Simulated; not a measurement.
# Ta2NF2 monolayer: phonon inputs changed

Wanted: the effect of changed and faulty phonon settings on Ta2NF2 monolayer.

Method: DFT PBE, scalar-relativistic, plane waves, PAW; PAW set soft_1.

Most raw output is cut from this account.

**1. Set-up**

The cell holds 5 atoms: 1 N, 2 Ta and 2 F. Its edges and angles: a = 3.302 Å, b = 3.302 Å, c = 33.200 Å, α = 90.0°, β = 90.0°, γ = 120.0°. Vacuum lies along c.

**2. Linear response at the zone centre**

The cell comes from relaxations at this level that are not shown. The zone centre comes first: it holds the modes that light can see, as far as symmetry allows. No field response is asked, since the mesh shows no gap.

input.yaml

```yaml
crystal:
  lattice:
    - [3.3022391433, 0.0, 0.0]
    - [-1.6511195716, 2.8598229874, 0.0]
    - [0.0, 0.0, 33.2]
  atoms:
    - { symbol: "N", position: [0.0, 0.0, 0.3012048193] }
    - { symbol: Ta, position: [0.3333333333, 0.6666666667, 0.3310625351] }
    - { symbol: Ta, position: [0.6666666667, 0.3333333333, 0.2713471035] }
    - { symbol: F, position: [0.6666666667, 0.3333333333, 0.3711747579] }
    - { symbol: F, position: [0.3333333333, 0.6666666667, 0.2312348807] }
  periodic: [true, true, false]
kpoints:
  mp_grid: { grid: [12, 12, 1] }
hamiltonian:
  xc: pbe
  pseudopotentials: { kind: paw, paw: { folder: soft_1 } }
scf:
  occupations: { method: methfessel_paxton, width: 0.2 }
output:
  eigenvalues: true
phonons:
  method: dfpt
```

Launch:

```sh
> dft run input.yaml --threads 8 --pin off --max-ram 16384MiB --backend cpu --events-out ev --progress --plain --runs-dir out
```

Run time: 66 s. Hardware: 8 threads of Arm Neoverse V2, shared host; peak memory 1.8 GiB.

This step gave:

| Item | Value |
| --- | --- |
| gap on the k-mesh | 0 eV |
| sum-rule residual before enforcement | 9.86e-5 eV/Å² |
| point group | -3m |
| area per atom | 1.889 Å² |
| highest optical mode at the zone centre (no LO-TO term) | 608.5 cm⁻¹ |
| lowest optical zone-centre mode | 105.1 cm⁻¹ |

Patterns of degenerate modes are one choice out of their space. The modes at Γ (shares of kinetic energy by element, %):

| mode | frequency (cm⁻¹) | symmetry | N % | Ta % | F % |
| --- | --- | --- | --- | --- | --- |
| 1 | 0.0 | acoustic | 3 | 87 | 9 |
| 2 | 0.0 | acoustic | 3 | 87 | 9 |
| 3 | 0.0 | acoustic | 3 | 87 | 9 |
| 4 | 105.1 | Eg | 0 | 74 | 26 |
| 5 | 105.1 | Eg | 0 | 74 | 26 |
| 6 | 179.7 | Eu | 0 | 9 | 91 |
| 7 | 179.7 | Eu | 0 | 9 | 91 |
| 8 | 195.4 | Eg | 0 | 26 | 74 |
| 9 | 195.4 | Eg | 0 | 26 | 74 |
| 10 | 228.1 | A1g | 0 | 81 | 19 |
| 11 | 343.4 | A2u | 9 | 12 | 79 |
| 12 | 359.2 | A1g | 0 | 19 | 81 |
| 13 | 425.9 | A2u | 88 | 1 | 12 |
| 14 | 608.5 | Eu | 96 | 4 | 0 |
| 15 | 608.5 | Eu | 96 | 4 | 0 |

Displacements in mode 5 (105.1 cm⁻¹), the largest set to 1:
```
N1   0.00  0.00  0.00
Ta2  0.14 -0.54  0.00
Ta3 -0.14  0.54  0.00
F4   0.26 -1.00  0.00
F5  -0.26  1.00  0.00
```

Displacements in mode 13 (425.9 cm⁻¹), the largest set to 1:
```
N1   0.00  0.00  1.00
Ta2  0.00  0.00 -0.02
Ta3  0.00  0.00 -0.02
F4   0.00  0.00 -0.22
F5   0.00  0.00 -0.22
```

Before it was imposed, the acoustic sum rule was missed by 9.9e-5 eV/Å². Small misses are needed for a sound result but don't prove that mesh and cutoff are converged. The lowest optical mode is real, 105 cm⁻¹.

**3. The dispersion**

Stability and thermal properties need the whole zone. Linear response on a 6×6×1 q mesh gives force constants as far as a supercell of that size would.

Changes to input.yaml since step 2:

```diff
@@ -23 +23,10 @@
   method: dfpt
+  qmesh: [6, 6, 1]
+  temperatures: { t_max: 1000, t_step: 50 }
+  qpath:
+    path:
+      - [0.0, 0.0, 0.0]
+      - [0.5, 0.0, 0.0]
+      - [0.33333333, 0.33333333, 0.0]
+      - [0.0, 0.0, 0.0]
+    npoints: 10
```

The job ended after 18 min (8 threads; peak memory 3.1 GiB).

Numbers from this step:

| Property | Result |
| --- | --- |
| sum-rule residual before enforcement | 6.15e-5 eV/Å² |
| lowest frequency on the path | -122.5 cm⁻¹ |
| highest frequency on the path or at a solved wavevector | 608.5 cm⁻¹ |
| lowest mode on the q mesh (acoustic modes at Γ apart) | -122.5 cm⁻¹ |

Frequencies (cm⁻¹) solved at each irreducible wavevector; negative means imaginary. Frequencies by wavevector, by row:

```csv
q in reciprocal lattice units,star,mode 1,mode 2,mode 3,mode 4,mode 13,mode 14,mode 15
0 0 0,1,0,0,0,105.1,425.9,608.5,608.5
0 0.1667 0,6,-66.3,-21.2,30.7,93.3,400.1,594.9,603.5
0 0.3333 0,6,-72.9,-35.9,94.7,101.9,397,600.5,607.5
0 -0.5 0,3,-122.5,-45.1,99.2,123.4,402,585.6,600.1
0.1667 0.1667 0,6,-75.9,-38.8,76.7,89.6,388.5,603.9,604.7
0.1667 0.3333 0,12,-101.3,-82.6,63.1,120,396.2,593.4,604.8
0.3333 0.3333 0,2,-95.2,-72.6,-72.6,141,396.1,606.6,606.6
```

Symmetry leaves 7 wavevectors to solve. The lowest mode among them, the acoustic zeros apart, lies at q = (0, -0.5, 0) and is imaginary, 122.5i cm⁻¹, so the energy falls along it.

**4. Test: three SCF iterations**

The change under test: three SCF iterations. The ground state may not be reached. Against the base run the input also has no q mesh.

Changes to input.yaml since step 3:

```diff
@@ -19,2 +19,3 @@
   occupations: { method: methfessel_paxton, width: 0.2 }
+  max_iter: 3
 output:
@@ -23,10 +24 @@
   method: dfpt
-  qmesh: [6, 6, 1]
-  temperatures: { t_max: 1000, t_step: 50 }
-  qpath:
-    path:
-      - [0.0, 0.0, 0.0]
-      - [0.5, 0.0, 0.0]
-      - [0.33333333, 0.33333333, 0.0]
-      - [0.0, 0.0, 0.0]
-    npoints: 10
```

Wall time 3.9 s (8 threads); peak memory 0.9 GiB.

The fault put into the input: too few SCF iterations.

**5. Test: a typed displacement of 0.03 Å**

The change under test: a typed displacement of 0.03 Å. A short step drowns in force noise and a long one picks up anharmonic terms. Against the base run the input also has finite displacements, to which this key belongs, in place of linear response, in the unit cell.

Changes to input.yaml since step 4:

```diff
@@ -19,3 +19,2 @@
   occupations: { method: methfessel_paxton, width: 0.2 }
-  max_iter: 3
 output:
@@ -23,2 +22,4 @@
 phonons:
-  method: dfpt
+  method: fd
+  supercell: [1, 1, 1]
+  amplitude: 0.03
```

Run time: 28 s. Hardware: 8 threads; peak memory 0.93 GiB; 3.6 min of CPU time.

Numbers from this step:

- sum-rule residual before enforcement: 0.01470 eV/Å²
- highest optical mode at the zone centre (no LO-TO term): 608.7 cm⁻¹
- lowest optical zone-centre mode: 104.3 cm⁻¹

Patterns of degenerate modes are one choice out of their space. Modes at Γ, with each element's share of the kinetic energy:

| mode | frequency (cm⁻¹) | symmetry | N % | Ta % | F % |
| --- | --- | --- | --- | --- | --- |
| 1 | 0.0 | acoustic | 3 | 87 | 9 |
| 2 | 0.0 | acoustic | 3 | 87 | 9 |
| 3 | 0.0 | acoustic | 3 | 87 | 9 |
| 4 | 104.3 | Eg | 0 | 74 | 26 |
| 5 | 104.3 | Eg | 0 | 74 | 26 |
| 6 | 180.2 | Eu | 0 | 9 | 91 |
| 7 | 180.2 | Eu | 0 | 9 | 91 |
| 8 | 195.7 | Eg | 0 | 26 | 74 |
| 9 | 195.7 | Eg | 0 | 26 | 74 |
| 10 | 227.2 | A1g | 0 | 81 | 19 |
| 11 | 343.6 | A2u | 9 | 12 | 79 |
| 12 | 359.1 | A1g | 0 | 19 | 81 |
| 13 | 425.8 | A2u | 88 | 1 | 12 |
| 14 | 608.7 | Eu | 96 | 4 | 0 |
| 15 | 608.7 | Eu | 96 | 4 | 0 |

With finite displacements and a typed displacement of 0.03 Å in place of linear response, the modes at Γ move by up to 0.9 cm⁻¹.

**6. Test: response accuracy low**

The change under test: response accuracy low. The key sets when the response loops end. Against the base run the input also has a 2×2×1 q mesh.

Changes to input.yaml since step 5:

```diff
@@ -22,4 +22,12 @@
 phonons:
-  method: fd
-  supercell: [1, 1, 1]
-  amplitude: 0.03
+  method: dfpt
+  qmesh: [2, 2, 1]
+  temperatures: { t_max: 1000, t_step: 50 }
+  qpath:
+    path:
+      - [0.0, 0.0, 0.0]
+      - [0.5, 0.0, 0.0]
+      - [0.33333333, 0.33333333, 0.0]
+      - [0.0, 0.0, 0.0]
+    npoints: 10
+  response_accuracy: low
```

The job ended after 2.3 min (8 threads; peak memory 1.7 GiB).

This step gave:

| Quantity | Value |
| --- | --- |
| sum-rule residual before enforcement | 1.90e-4 eV/Å² |
| highest optical mode at the zone centre (no LO-TO term) | 608.5 cm⁻¹ |
| lowest optical zone-centre mode | 105.1 cm⁻¹ |

Frequencies (cm⁻¹) solved at each irreducible wavevector; negative means imaginary. Frequencies by wavevector, by row:

```
q in reciprocal lattice units  star  mode 1  mode 2  mode 3  mode 4  mode 13  mode 14  mode 15
                        0 0 0     1       0       0       0   105.1    425.9    608.5    608.5
                     0 -0.5 0     3  -122.5   -45.1    99.2   123.4      402    585.6    600.1
```

Patterns of degenerate modes are one choice out of their space. The modes at Γ (shares of kinetic energy by element, %):

(Unchanged from step 2.)

With response accuracy low the modes at Γ move by less than 0.1 cm⁻¹.

**7. Results**

```yaml
highest_optical_mode_at_the_zone_centre_no_lo_to_term_base: 609 cm⁻¹
lowest_optical_zone_centre_mode_base: 105 cm⁻¹
highest_optical_mode_at_the_zone_centre_no_lo_to_term_a_typed_displacement_of_0p03_a: 609 cm⁻¹
lowest_optical_zone_centre_mode_a_typed_displacement_of_0p03_a: 104 cm⁻¹
highest_optical_mode_at_the_zone_centre_no_lo_to_term_response_accuracy_low: 609 cm⁻¹
lowest_optical_zone_centre_mode_response_accuracy_low: 105 cm⁻¹
```

With three SCF iterations the run did not converge: too few SCF iterations. With finite displacements and a typed displacement of 0.03 Å in place of linear response, the modes at Γ move by up to 0.9 cm⁻¹. With response accuracy low the modes at Γ move by less than 0.1 cm⁻¹. The base run itself has imaginary modes: it ran to its end, but the structure is not a minimum. With no gap, or one that is small against the smearing, the frequencies hang on the k mesh and the smearing, most of all near Kohn anomalies. The phonon runs are without spin polarisation, although the cell has an odd electron count. In a sheet or slab the interpolated bending branch near Γ is rough, since the rotational sum rule isn't imposed. Spin-orbit coupling is left out, which can matter for the heavy elements here. A phonon run warned that its eigensolver left some bands unconverged in a pass. The starting cell was built on a prototype and not taken from a measurement. These are harmonic frequencies at zero temperature: anharmonic shifts, linewidths and thermal expansion are left out.

[Logs are printed without paths, hosts, clocks, repeated set-up lines and the standing remarks that a program may print on its own settings, such as how far it seeks lower states.]

[Hosts, paths, dates, database ids (printed as entryN), source tags and the programs' standing remarks are cut or masked in the printed files.]
